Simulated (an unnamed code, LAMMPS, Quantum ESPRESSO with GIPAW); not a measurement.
# Si11B4O28: predicting 29Si parameters site by site

The model is an amorphous boron-doped silica of 43 atoms, Si11B4O28, relaxed by DFT.

```tsv
atom	surroundings	further	mean bond (Å)	bridge angle (°)
Si1	Q4	next 1 B, 3 Si	1.644	141
Si2	Q4	next 1 B, 3 Si	1.633	132
Si3	Q4	next 2 B, 2 Si	1.634	147
Si4	Q4	next 4 Si	1.631	141
Si5	Q4	next 1 B, 3 Si	1.627	132
Si6	Q4	next 4 Si	1.621	153
Si7	Q4	next 3 B, 1 Si	1.631	145
Si8	Q4	next 1 B, 3 Si	1.636	145
Si9	Q4	next 1 B, 3 Si	1.645	142
Si10	Q4	next 1 B, 3 Si	1.639	145
Si11	Q4	next 1 B, 3 Si	1.635	135
```

Q: Estimate the NMR parameters of these atoms (PBE; GIPAW shieldings, PAW field gradients).

Shifts follow from reference lines fitted to measured solids with this functional and these files. 29Si: δ = (307.6 − σ) / 1.246, zero at TMS, fitted to 11 measured sites in Al2Si2O5(OH)4, Al2SiO5, BaSiO3, Li2Si2O5, LiAlSi2O6, Mg3Si4O10(OH)2, Na2Si2O5, SiO2 and SrLi2SiO4 and others, with a scatter of 1.4 ppm (standard error over the points kept). Those crystals were relaxed in atoms and cell by the unnamed code on the PAW set used for this model (soft_1). The σ that goes into the line is σ_iso plus the shape term of a spherical sample, 6.9 ppm here. The silicon line rests on four-coordinate oxides alone. Of the shifts, some of 29Si (fitted from -108.5 to -68 ppm) lie beyond the fitted range, where the error can exceed the scatter.

σ_iso holds no macroscopic shape term. These nuclei have spin ½ and no quadrupolar coupling.

```tsv
atom	σ_iso (ppm)	span (ppm)	δ_iso (ppm)
Si1	432.4	24.8	-105.6
Si2	418.6	13.8	-94.6
Si3	435.0	12.9	-107.7
Si4	429.1	16.8	-103.0
Si5	420.1	18.9	-95.8
Si6	441.9	17.4	-113.3
Si7	439.1	28.9	-111.0
Si8	435.6	34.7	-108.3
Si9	429.3	23.0	-103.2
Si10	437.9	14.6	-110.1
Si11	424.0	14.7	-98.9
```

Over the 11 sites of class Q4, δ_iso falls with the mean bridging angle, by 0.92 ppm for each degree (correlation -0.95). The shares of structural units belong to this one small cell, cooled at 100 K/ps, and are not those of a real glass. The response used a single k-point, (¼, ¼, ¼). In tests on three oxide cells of about 25 atoms that left errors of 1 to 3.5 ppm on Si and Al, under 1 ppm on B, Li and H and 5 to 12 ppm on O (r.m.s., against a shifted 2×2×2 mesh); other nuclei were not tested. Spans missed by up to 10 ppm on Si and Al and by tens of ppm on O, so none are given for anions. The reference line of 29Si has a scatter of 1.4 ppm.

Measured cost of this study's runs, whether or not they are used above (PBE, Si11B4O28, 43 atoms), on shared hosts:

| program | run | k-mesh | cutoff | hardware | wall time |
| --- | --- | --- | --- | --- | --- |
| unnamed code | SCF and fields at the nuclei | 2×2×2 | 420 eV | 5 threads of Intel Xeon at 2.30GHz | 20 s |

Each time is that of one step. Some steps read the files of earlier runs, which need not all be listed here.

[Logs are printed without paths, hosts, clocks, repeated set-up lines and the standing remarks that a program may print on its own settings, such as how far it seeks lower states.]

[Hosts, paths, dates, database ids (printed as entryN), source tags and the programs' standing remarks are cut or masked in the printed files.]

[Where a shifted k mesh is named, it is that of the shielding runs; field gradients and relaxations by the unnamed code can have run on the unshifted mesh.]

[This study's Quantum ESPRESSO runs used a patched development version (8.0dev).]
